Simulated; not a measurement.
# Simulated STM of Ni monolayer on Cu(100), started ferromagnetic, part 2 of 3

What would an STM show on Ni monolayer on Cu(100), started ferromagnetic at several biases?

Plane-wave DFT, PBE, built-in PAW (the session's first sound run).

So far, work function, upper face (eV): step 2 (relaxation) 4.89.

## (3) Band densities for the images

This step: plane-wave DFT, PBE, built-in PAW; Tersoff-Hamann images.

In the Tersoff-Hamann model the current follows the density of the states between the Fermi level and the bias, at the tip's place. That density is a faint tail, so the mesh is dense, empty bands are added and converged tightly, and narrow windows give the spectrum.

Input file input.yaml:

```yaml
crystal:
  lattice:
    - [3.61, 0.0, 0.0]
    - [0.0, 3.61, 0.0]
    - [0.0, 0.0, 24.1543636364]
  atoms:
    - { symbol: Cu, position: [0.0, 0.0, 0.3519032887] }
    - { symbol: Cu, position: [0.5, 0.5, 0.3519032887] }
    - { symbol: Cu, position: [0.0, 0.5, 0.4266309871] }
    - { symbol: Cu, position: [0.5, 0.0, 0.4266309871] }
    - { symbol: Cu, position: [0.0, 0.0, 0.5024058664] }
    - { symbol: Cu, position: [0.5, 0.5, 0.5024058664] }
    - { symbol: Cu, position: [0.0, 0.5, 0.5785099751] }
    - { symbol: Cu, position: [0.5, 0.0, 0.5785099751] }
    - { symbol: Ni, position: [0.0, 0.0, 0.6500126375], spin: 3.0 }
    - { symbol: Ni, position: [0.5, 0.5, 0.6500126375], spin: 3.0 }
magnetization:
  spin_polarized: true
kpoints:
  mp_grid: { grid: [16, 16, 1] }
hamiltonian:
  xc: pbe
scf:
  occupations: { method: fermi_dirac, width: 0.05 }
  convergence: { dr2_threshold: 1.0e-09 }
  n_extra_bands: 22
efield:
  axis: 3
  dipole_correction: true
  ramp_position: 0.97
  ramp_width: 0.06
output:
  band_densities:
    - { e_range: [-0.2, 0] }
    - { e_range: [-0.7, 0] }
    - { e_range: [-1.5, 0] }
    - { e_range: [0, 0.2] }
    - { e_range: [0, 0.7] }
    - { e_range: [0, 1.5] }
    - { e_range: [-2.0, -1.8] }
    - { e_range: [-1.8, -1.6] }
    - { e_range: [-1.6, -1.4] }
    - { e_range: [-1.4, -1.2] }
    - { e_range: [-1.2, -1.0] }
    - { e_range: [-1.0, -0.8] }
    - { e_range: [-0.8, -0.6] }
    - { e_range: [-0.6, -0.4] }
    - { e_range: [-0.4, -0.2] }
    - { e_range: [0.2, 0.4] }
    - { e_range: [0.4, 0.6] }
    - { e_range: [0.6, 0.8] }
    - { e_range: [0.8, 1.0] }
    - { e_range: [1.0, 1.2] }
    - { e_range: [1.2, 1.4] }
    - { e_range: [1.4, 1.6] }
    - { e_range: [1.6, 1.8] }
    - { e_range: [1.8, 2.0] }
  band_residual_tolerance: 0.0001
  dos: { projected: true, e_range: [-5, 4] }
  write_potential: true
  write_density: true
  volumetric_format: npy
```

Command:

```bash
$ dft run input.yaml --threads 4 --pin off --max-ram 6144MiB --backend cpu --events-out ev --progress --plain --runs-dir out
```

Numbers of over 12 decimals in the logs are rounded to 6 here.

What it wrote:

```text
Warning: the band count 116 (scf.n_extra_bands) hosts the net moment |M| = 6.0000 μB (N_el = 188) but caps the reachable moment at 2·n_bands − N_el = 44.0000 μB, below the 117 bands that the automatic rule leaves for it — a moment growing past the seed, or the majority channel's smearing tail, pins there with fewer empty majority states than that count leaves; raise or omit scf.n_extra_bands unless the cap is intended
[...]
Crystal: 10 atoms, lattice volume = 314.782 Å³
Basis set: ecut = 420 eV, 6145 PW (Γ)
Bands: 116, of which v1, the nominal top of the filled ones, is band 94 counted from 1 (93 counted from 0)
Symmetry: 16 space group operations
k-points: 45 of 256
[...]
Starting moments: Σ|m| = 6 μB on 2 of 10 sites
[...]
SCF iter   1: F=—  HF=-64682.562056 eV  |F-HF|=—  |Δ(HF+E_count)|=         —  Δρ=1.23e-1 (↑9.30e-2 ↓1.23e-1)  dr2=1.29e2  dr2_m=1.14e1  M=0.508 μB ∫|m|=0.669 μB  β_m=0.34  ethr=3.10e-3  p=0.000 e·Å  D=1.80e-6 V/Å  ΔV_dip=-0.00 eV  dr2_dipole=2.67e1  V_vac-E_F(+/−)=4.83/4.83 eV  ⟨swp⟩=7.8  Hψ=44929  notcnv=0  defer=362
[...]
SCF iter  23: F=-64677.635503 eV  HF=-64677.635503 eV  |F-HF|=2.47e-10  |Δ(HF+E_count)|=  3.64e-11  Δρ=1.48e-7 (↑1.19e-7 ↓1.48e-7)  dr2=1.26e-10  dr2_m=6.86e-12  M=1.085 μB ∫|m|=1.257 μB  ethr=1.00e-12  p=-0.027 e·Å  D=-1.53e-2 V/Å  ΔV_dip=0.37 eV  dr2_dipole=1.98e-13  V_vac-E_F(+/−)=4.90/4.53 eV  ⟨swp⟩=15.6  Hψ=46381  notcnv=0
SCF 1 converged in 23 iterations: F = -64677.635503 eV  dr2 = 1.26e-10
[...]
SCF converged after 23 iterations
Magnetization: 1.0851 μB (94.5425 up, 93.4575 down)
Absolute magnetization: 1.2592 μB (∫|ρ↑−ρ↓|, with the PAW one-centre terms)
[...]
Per-site moments (μB) at R_I (Å): [(0.000757145, 1.052970), (0.000757145, 1.052970), (0.000923286, 1.052970), (0.000923286, 1.052970), (-0.00282231, 1.052970), (-0.00282231, 1.052970), (0.015001, 1.030499), (0.015001, 1.030499), (0.557174, 1.030499), (0.557174, 1.030499)]
Free energy (F): -64677.635503 eV
[...]
Internal energy: -64677.564252 eV  (E = F + TS)
E sigma→0 (E₀):  -64677.599878 eV
Entropy (-TS):   -0.071251 eV (-7.125 meV/atom)
Fermi energy:    3.342653 eV
Dipole field:    D = -0.015325 V/Å  (p = -0.026659 e·Å, saw-weighted, corrected)
Work function:   Φ+ = 4.8993 eV   Φ− = 4.5291 eV
[...]
--- Band table (eV; the first three rows and the last of 90) ---
  k-point 0 ↑: bands = [... 90 lower, 2.7635, 2.8120, 2.8469, 3.3718, 3.4551, 4.7747, 5.7324, 5.7324, ... 18 higher]
  k-point 1 ↑: bands = [... 90 lower, 2.7585, 2.8008, 2.8381, 3.3239, 3.5616, 4.8833, 5.4118, 5.8415, ... 18 higher]
  k-point 2 ↑: bands = [... 90 lower, 2.7440, 2.7689, 2.8115, 3.1950, 3.8280, 4.6758, 5.1772, 6.1467, ... 18 higher]
  k-point 44 ↓: bands = [... 90 lower, 3.0991, 3.0991, 3.3351, 3.3351, 3.3943, 3.3943, 3.7668, 3.7668, ... 18 higher]
--- Band densities, each state counted as filled ---
  window                                       electrons  max residual (eV)  cut levels
  e_range: [-0.2, 0]                 0.445312 + 1.644531             2.5e-6           0
  e_range: [-0.7, 0]                 3.281250 + 4.886719             2.7e-6           0
  e_range: [-1.5, 0]               11.007812 + 11.523438             2.7e-6           0
  e_range: [0, 0.2]                  0.210938 + 1.027344             3.8e-6           0
  e_range: [0, 0.7]                  1.085938 + 2.089844             2.9e-5           0
  e_range: [0, 1.5]                  2.402344 + 3.398438             4.6e-5           0
  e_range: [-2, -1.8]                4.101562 + 3.863281             2.7e-6           0
  e_range: [-1.8, -1.6]              3.488281 + 3.292969             2.7e-6           0
  e_range: [-1.6, -1.4]              4.375000 + 3.519531             2.6e-6           0
  e_range: [-1.4, -1.2]              1.585938 + 1.753906             2.7e-6           0
  e_range: [-1.2, -1]                1.671875 + 1.527344             2.7e-6           0
  e_range: [-1, -0.8]                1.375000 + 1.027344             2.5e-6           0
  e_range: [-0.8, -0.6]              1.765625 + 1.484375             2.7e-6           0
  e_range: [-0.6, -0.4]              1.500000 + 0.867188             2.6e-6           0
  e_range: [-0.4, -0.2]              0.429688 + 1.578125             2.7e-6           0
  e_range: [0.2, 0.4]                0.414062 + 0.347656             3.6e-6           0
  e_range: [0.4, 0.6]                0.398438 + 0.507812             2.9e-5           0
  e_range: [0.6, 0.8]                0.140625 + 0.261719             1.2e-5           0
  e_range: [0.8, 1]                  0.406250 + 0.406250             1.6e-5           0
  e_range: [1, 1.2]                  0.390625 + 0.359375             4.6e-5           0
  e_range: [1.2, 1.4]                0.250000 + 0.312500             4.0e-5           0
  e_range: [1.4, 1.6]                0.300781 + 0.347656             1.7e-5           0
  e_range: [1.6, 1.8]                0.281250 + 0.250000             2.3e-6           0
  e_range: [1.8, 2]                  0.343750 + 0.375000             1.6e-5           0
```

Wall time 1.8 min (4 threads of Intel Xeon 6975P-C (Granite Rapids), shared host); peak memory 3.4 GiB; 7.1 min of CPU time.

This step gave:

```yaml
energy_at_zero_smearing: -64677.5999 eV
total_moment: 1.085 μB
work_function_upper_face: 4.899 eV
work_function_lower_face: 4.529 eV
dipole_along_the_normal: -0.02666 e·Å
decay_constant_at_minus_0p2_v: 1.243 Å⁻¹
decay_constant_at_minus_0p7_v: 1.239 Å⁻¹
decay_constant_at_minus_1p5_v: 1.268 Å⁻¹
decay_constant_at_plus_0p2_v: 1.182 Å⁻¹
decay_constant_at_plus_0p7_v: 1.113 Å⁻¹
decay_constant_at_plus_1p5_v: 1.068 Å⁻¹
step_between_the_vacuum_levels: 0.3702 eV
```

Tip height over the top atom over a1 and a2. Constant current at the density 3.739e-06 e/Å^3, sample bias +0.2 V.

Values in Å, 12 rows by 16 columns, each cell a mean:
```
4.008 4.007 4.005 4.003 3.999 3.996 3.994 3.992 3.992 3.993 3.995 3.997 4.001 4.004 4.006 4.007
4.005 4.005 4.003 4.001 3.999 3.998 3.996 3.995 3.994 3.995 3.997 3.998 4.000 4.002 4.004 4.005
4.001 4.001 4.001 4.000 4.000 4.000 3.999 3.999 3.999 3.999 3.999 4.000 4.000 4.000 4.001 4.001
3.996 3.997 3.998 3.999 4.000 4.002 4.002 4.003 4.004 4.003 4.002 4.001 4.000 3.998 3.998 3.997
3.993 3.994 3.996 3.998 4.001 4.003 4.005 4.007 4.007 4.006 4.005 4.002 4.000 3.997 3.995 3.993
3.991 3.992 3.994 3.997 4.001 4.004 4.006 4.008 4.008 4.007 4.006 4.003 3.999 3.996 3.993 3.992
3.992 3.993 3.995 3.997 4.001 4.004 4.006 4.007 4.008 4.007 4.005 4.003 3.999 3.996 3.994 3.992
3.994 3.995 3.997 3.998 4.001 4.002 4.004 4.005 4.006 4.005 4.004 4.002 4.000 3.998 3.996 3.995
3.999 3.999 3.999 3.999 4.000 4.001 4.001 4.001 4.001 4.001 4.001 4.000 4.000 3.999 3.999 3.999
4.004 4.003 4.002 4.001 4.000 3.999 3.998 3.996 3.996 3.997 3.998 3.999 4.000 4.001 4.002 4.003
4.007 4.006 4.004 4.002 3.999 3.997 3.995 3.993 3.993 3.994 3.996 3.998 4.000 4.003 4.005 4.006
4.008 4.007 4.006 4.003 3.999 3.996 3.993 3.992 3.991 3.992 3.994 3.997 4.001 4.004 4.006 4.008
```
Columns: a1 from 0 to 0.96; rows upwards: a2 from 0 to 0.96.

Tip height over the top atom over a1 and a2. Constant current at the density 1.783e-03 e/Å^3, sample bias +1.5 V, tip polarisation 0.4 along the up spin.

Ten even steps from '0' (2.450 Å) to '9' (2.546 Å):
```
9998765431100001134567899
9988765432100001234567889
8887765432211112234567788
7777655433222222334556777
6666555444333333444555666
5555555444444444444555555
4444444555566665555444444
3333344556677776655443333
1122344567788887765443221
1112234567889988765432211
0001234678899998876432100
0001234678999999876432100
0001234678999999876432100
0001234678899998876432100
1112234567889988765432211
1122344567788887765443221
3333344556677776655443333
4444444555566665555444444
5555555444444444444555555
6666555444333333444555666
7777655433222222334556777
8887765432211112234567788
9988765432100001234567889
9998765431100001134567899
9998765431100001134567899
```
Columns: a1 from 0 to 0.96; rows upwards: a2 from 0 to 0.96.

Tip height over the top atom over a1 and a2. Constant current at the density 7.248e-04 e/Å^3, sample bias -0.7 V, tip polarisation 0.4 along the up spin.

Ten even steps from '_' (2.37 Å) to '@' (2.60 Å):
```
@@@@@@%%##**++==--::..________..::--==++**##%%@@@@
@@@@@@%%##**++==--::....____....::--==++**##%%@@@@
%%%%%%####**++==--::::........::::--==++**####%%%%
%%######****++==------::::::::------==++****######
##********++++========--------========++++********
++++++++++++======++++++++++++++++======++++++++++
==============++++++************++++++============
----------====++****############****++====--------
::::::::--==++++**####%%%%%%%%####**++++==--::::::
......::--==++**####%%%%@@@@%%%%####**++==--::....
____....::--++**##%%%%@@@@@@@@%%%%##**++--::....__
______..::--++**##%%@@@@@@@@@@@@%%##**++--::..____
______..::--++**##%%@@@@@@@@@@@@%%##**++--::..____
____....::--++**##%%%%@@@@@@@@%%%%##**++--::....__
......::--==++**####%%%%@@@@%%%%####**++==--::....
::::::::--==++++**####%%%%%%%%####**++++==--::::::
----------====++****############****++====--------
==============++++++************++++++============
++++++++++++======++++++++++++++++======++++++++++
##********++++========--------========++++********
%%######****++==------::::::::------==++****######
%%%%%%####**++==--::::........::::--==++**####%%%%
@@@@@@%%##**++==--::....____....::--==++**##%%@@@@
@@@@@@%%##**++==--::..________..::--==++**##%%@@@@
@@@@@@%%%%##++==--::..________..::--==++##%%%%@@@@
```
Columns: a1 from 0 to 0.96; rows upwards: a2 from 0 to 0.96.

Tip height over the top atom over a1 and a2. Constant current at the density 1.915e-03 e/Å^3, sample bias -1.5 V.

Values in Å, 12 rows by 16 columns, each cell a mean:
```
2.55 2.54 2.53 2.52 2.50 2.47 2.46 2.45 2.45 2.45 2.46 2.48 2.50 2.52 2.54 2.55
2.53 2.53 2.52 2.51 2.50 2.48 2.47 2.47 2.46 2.47 2.48 2.49 2.50 2.51 2.52 2.53
2.51 2.51 2.50 2.50 2.50 2.49 2.49 2.49 2.49 2.49 2.49 2.49 2.50 2.50 2.50 2.51
2.48 2.48 2.48 2.49 2.50 2.51 2.51 2.52 2.52 2.52 2.51 2.50 2.50 2.49 2.48 2.48
2.45 2.46 2.47 2.48 2.50 2.52 2.53 2.54 2.54 2.54 2.53 2.51 2.50 2.48 2.46 2.46
2.44 2.45 2.46 2.48 2.50 2.52 2.54 2.55 2.55 2.55 2.53 2.52 2.50 2.47 2.46 2.44
2.45 2.45 2.46 2.48 2.50 2.52 2.54 2.55 2.55 2.54 2.53 2.51 2.50 2.48 2.46 2.45
2.46 2.47 2.48 2.49 2.50 2.51 2.52 2.53 2.53 2.53 2.52 2.51 2.50 2.48 2.47 2.47
2.49 2.49 2.49 2.49 2.50 2.50 2.50 2.51 2.51 2.51 2.50 2.50 2.50 2.49 2.49 2.49
2.52 2.52 2.51 2.50 2.50 2.49 2.48 2.48 2.48 2.48 2.48 2.49 2.50 2.51 2.51 2.52
2.54 2.54 2.53 2.51 2.50 2.48 2.46 2.46 2.45 2.46 2.47 2.48 2.50 2.52 2.53 2.54
2.55 2.55 2.53 2.52 2.50 2.47 2.46 2.44 2.44 2.45 2.46 2.48 2.50 2.52 2.54 2.55
```
Columns: a1 from 0 to 0.96; rows upwards: a2 from 0 to 0.96.

Density over a1 and a2. Constant height 4 Å over the top atom, sample bias -0.7 V, tip polarisation 0.4 along the up spin.

Ten even steps from '0' (1.74 × 1e-5 e/Å³) to '9' (1.93 × 1e-5 e/Å³):
```
9998765321000000123567899
9988765322100001223567889
8887654432111111234456788
7776654432222222234456677
6665554433333333334455566
5554444444444444444444455
3334444455555555554444433
2223334556666666655433322
1122234566778877665432221
0011234567888888765432110
0001234567899998765432100
0001234568899998865432100
0001234568899998865432100
0001234567899998765432100
0011234567888888765432110
1122234566778877665432221
2223334556666666655433322
3334444455555555554444433
5554444444444444444444455
6665554433333333334455566
7776654432222222234456677
8887654432111111234456788
9988765322100001223567889
9998765321000000123567899
9998765321000000123567899
```
Columns: a1 from 0 to 0.96; rows upwards: a2 from 0 to 0.96.

Table of local density of states 4 A over the top atom by energy, zero at the Fermi level; values in e/(Å³ eV):

```tsv
energy (eV)	mean over the cell	over the first top atom	over the second top atom	over Ni (atom 9)	over Cu (atom 7)
-1.90	1.2e-6	1.1e-6	1.1e-6	1.1e-6	1.3e-6
-1.70	2.7e-6	2.4e-6	2.4e-6	2.4e-6	3.0e-6
-1.50	1.0e-5	8.9e-6	8.9e-6	8.9e-6	1.1e-5
-1.30	7.2e-6	6.2e-6	6.2e-6	6.2e-6	8.1e-6
-1.10	4.3e-5	4.2e-5	4.2e-5	4.2e-5	4.3e-5
-0.90	2.9e-5	2.9e-5	2.9e-5	2.9e-5	2.8e-5
-0.70	7.7e-5	7.9e-5	7.9e-5	7.9e-5	7.5e-5
-0.50	2.2e-5	2.3e-5	2.3e-5	2.3e-5	2.0e-5
-0.30	2.2e-5	2.4e-5	2.4e-5	2.4e-5	2.0e-5
-0.10	1.9e-5	2.0e-5	2.0e-5	2.0e-5	1.8e-5
0.10	1.9e-5	1.9e-5	1.9e-5	1.9e-5	1.8e-5
0.30	4.6e-5	4.7e-5	4.7e-5	4.7e-5	4.6e-5
0.50	4.7e-5	4.7e-5	4.7e-5	4.7e-5	4.6e-5
0.70	3.0e-5	3.1e-5	3.1e-5	3.1e-5	3.0e-5
0.90	7.5e-5	7.7e-5	7.7e-5	7.7e-5	7.4e-5
1.10	5.0e-5	5.1e-5	5.1e-5	5.1e-5	4.9e-5
1.30	6.5e-5	6.5e-5	6.5e-5	6.5e-5	6.5e-5
1.50	1.4e-4	1.5e-4	1.5e-4	1.5e-4	1.4e-4
1.70	1.2e-4	1.2e-4	1.2e-4	1.2e-4	1.1e-4
1.90	3.0e-4	3.0e-4	3.0e-4	3.0e-4	3.0e-4
```

The spin polarisation of the vacuum states at 4 A by energy, zero at the Fermi level:

```tsv
energy (eV)	mean over the cell	over the first top atom	over the second top atom	over Ni (atom 9)	over Cu (atom 7)
-1.90	0.00785	-0.0629	-0.0616	-0.0629	0.0608
-1.70	0.373	0.320	0.321	0.320	0.412
-1.50	0.702	0.679	0.679	0.679	0.720
-1.30	0.0477	0.0984	0.0976	0.0984	0.00432
-1.10	0.294	0.345	0.345	0.345	0.247
-0.90	0.626	0.676	0.675	0.676	0.582
-0.70	-0.692	-0.665	-0.665	-0.665	-0.719
-0.50	-0.131	-0.129	-0.129	-0.129	-0.129
-0.30	-0.319	-0.362	-0.361	-0.362	-0.272
-0.10	0.00367	-0.0333	-0.0327	-0.0333	0.0384
0.10	-0.451	-0.466	-0.466	-0.466	-0.435
0.30	0.155	0.163	0.163	0.163	0.147
0.50	0.193	0.181	0.181	0.181	0.206
0.70	-0.146	-0.127	-0.128	-0.127	-0.165
0.90	-0.0569	-0.059	-0.0590	-0.059	-0.0548
1.10	-0.0434	-0.0592	-0.0589	-0.0592	-0.0276
1.30	0.165	0.172	0.172	0.172	0.158
1.50	-0.0702	-0.0729	-0.0729	-0.0729	-0.0676
1.70	0.0791	0.0809	0.0809	0.0809	0.0772
1.90	-0.0395	-0.0399	-0.0399	-0.0399	-0.0391
```

States from -0.2 to 0 eV. Table of planar mean of the window's density by height over the top atom:

```tsv
height over the top atom (Å)	planar mean of the window's density (e/Å³)
1.50	0.00188
1.75	0.00101
2.00	5.4e-4
2.25	2.9e-4
2.50	1.6e-4
2.75	8.4e-5
3.00	4.6e-5
3.25	2.5e-5
3.50	1.3e-5
3.75	7.2e-6
4.00	3.9e-6
4.25	2.1e-6
4.50	1.1e-6
4.75	5.9e-7
5.00	3.2e-7
5.25	1.7e-7
5.50	9.0e-8
5.75	4.8e-8
6.00	2.6e-8
6.25	1.4e-8
6.50	7.3e-9
6.75	3.9e-9
```

Projected DOS per atom over height of the atomic layer and energy from the Fermi level. Layers: Cu2 Cu2 Cu2 Cu2 Ni2 from below.

Ten even steps from '_' (0.06 states/eV) to '@' (5.41 states/eV), each cell a mean:
```
__________
__________
__________
__________
__________
__________
__________
__________
__________
________--
________**
______..@@
..__..::##
@@**++==++
@@++**==--
%%++++++..
++**%%**..
--++++**..
::==--++__
::++==++..
__::::::__
__......__
```
Columns: height of the atomic layer (Å) from 8.5 to 15.7; rows upwards: energy from the Fermi level (eV) from -4.97 to 3.92.

Spin density in the ca plane at fractional y = 0.000, with atoms of Cu and Ni within 0.2 Å of it.

Ten even steps from '0' (0.0 e/Å³) to '9' (1.4 e/Å³), each cell a mean:
```
00000000000000000000000164000000000000000000
00000000000000000000000000000000000000000000
00000000000000000000000000000000000000000000
00000000000000000000000000000000000000000000
00000000000000000000000000000000000000000000
00000000000000000000000000000000000000000000
00000000000000000000000000000000000000000000
00000000000000000000000021000000000000000000
00000000000000000000000196000000000000000000
```
Columns run along c (16.0 Å, from fractional 0.28 to 0.95 of the cell), rows up along a (3.6 Å). Atoms in or near the plane, at fractional coordinates: Cu at (0.35, 0.00), Cu at (0.43, 0.50), Cu at (0.50, 0.00), Cu at (0.58, 0.50), Ni at (0.65, 0.00).

Band density in the ca plane at fractional y = 0.000, with atoms of Cu and Ni within 0.2 Å of it.

Ten steps, logarithmic in the rise over the least value, from '0' (0.0 Å⁻³) to '9' (1.7 Å⁻³), each cell a mean:
```
00002200000000220000002688410000000000000000
00000000000000000000001343210000000000000000
00000000000000000001100011000000000000000000
00000000022000000013410000000000000000000000
00000000133100000014520000000000000000000000
00000000011000000012210000000000000000000000
00000000000000000000000122100000000000000000
00001100000000110000001466310000000000000000
00013300000001331000002799520000000000000000
```
Columns run along c (16.0 Å, from fractional 0.28 to 0.95 of the cell), rows up along a (3.6 Å). Atoms in or near the plane, at fractional coordinates: Cu at (0.35, 0.00), Cu at (0.43, 0.50), Cu at (0.50, 0.00), Cu at (0.58, 0.50), Ni at (0.65, 0.00).

Band density in the ca plane at fractional y = 0.000, with atoms of Cu and Ni within 0.2 Å of it.

Values in Å⁻³, 5 rows by 16 columns, each cell a mean:
```
0.0 0.1 0.0 0.0 0.0 0.1 0.0 0.0 0.9 1.1 0.0 0.0 0.0 0.0 0.0 0.0
0.0 0.0 0.0 0.0 0.0 0.0 0.0 0.1 0.0 0.0 0.0 0.0 0.0 0.0 0.0 0.0
0.0 0.0 0.0 0.2 0.0 0.0 0.1 0.5 0.0 0.0 0.0 0.0 0.0 0.0 0.0 0.0
0.0 0.0 0.0 0.0 0.0 0.0 0.0 0.0 0.1 0.1 0.0 0.0 0.0 0.0 0.0 0.0
0.0 0.1 0.0 0.0 0.0 0.2 0.0 0.0 1.7 2.0 0.0 0.0 0.0 0.0 0.0 0.0
```
Columns run along c (16.0 Å, from fractional 0.28 to 0.95 of the cell), rows up along a (3.6 Å). Atoms in or near the plane, at fractional coordinates: Cu at (0.35, 0.00), Cu at (0.43, 0.50), Cu at (0.50, 0.00), Cu at (0.58, 0.50), Ni at (0.65, 0.00).

By hand: a state at energy E under a flat barrier decays with κ = 0.512 √(barrier in eV) Å⁻¹. For the window at +0.2 V the mean barrier is 4.90 − (+0.10) = 4.80 eV, so κ = 1.12 Å⁻¹ for states at the zone centre; the fit gives 1.18 Å⁻¹. It is larger, as for states with momentum along the surface, which decay faster.

Over the biases and setpoints the corrugation runs from 0.010 to 0.24 Å.

(Part 2 of 3 ends here.)

[Logs are printed without paths, hosts, clocks, repeated set-up lines and the standing remarks that a program may print on its own settings, such as how far it seeks lower states.]

[Hosts, paths, dates, database ids (printed as entryN), source tags and the programs' standing remarks are cut or masked in the printed files.]
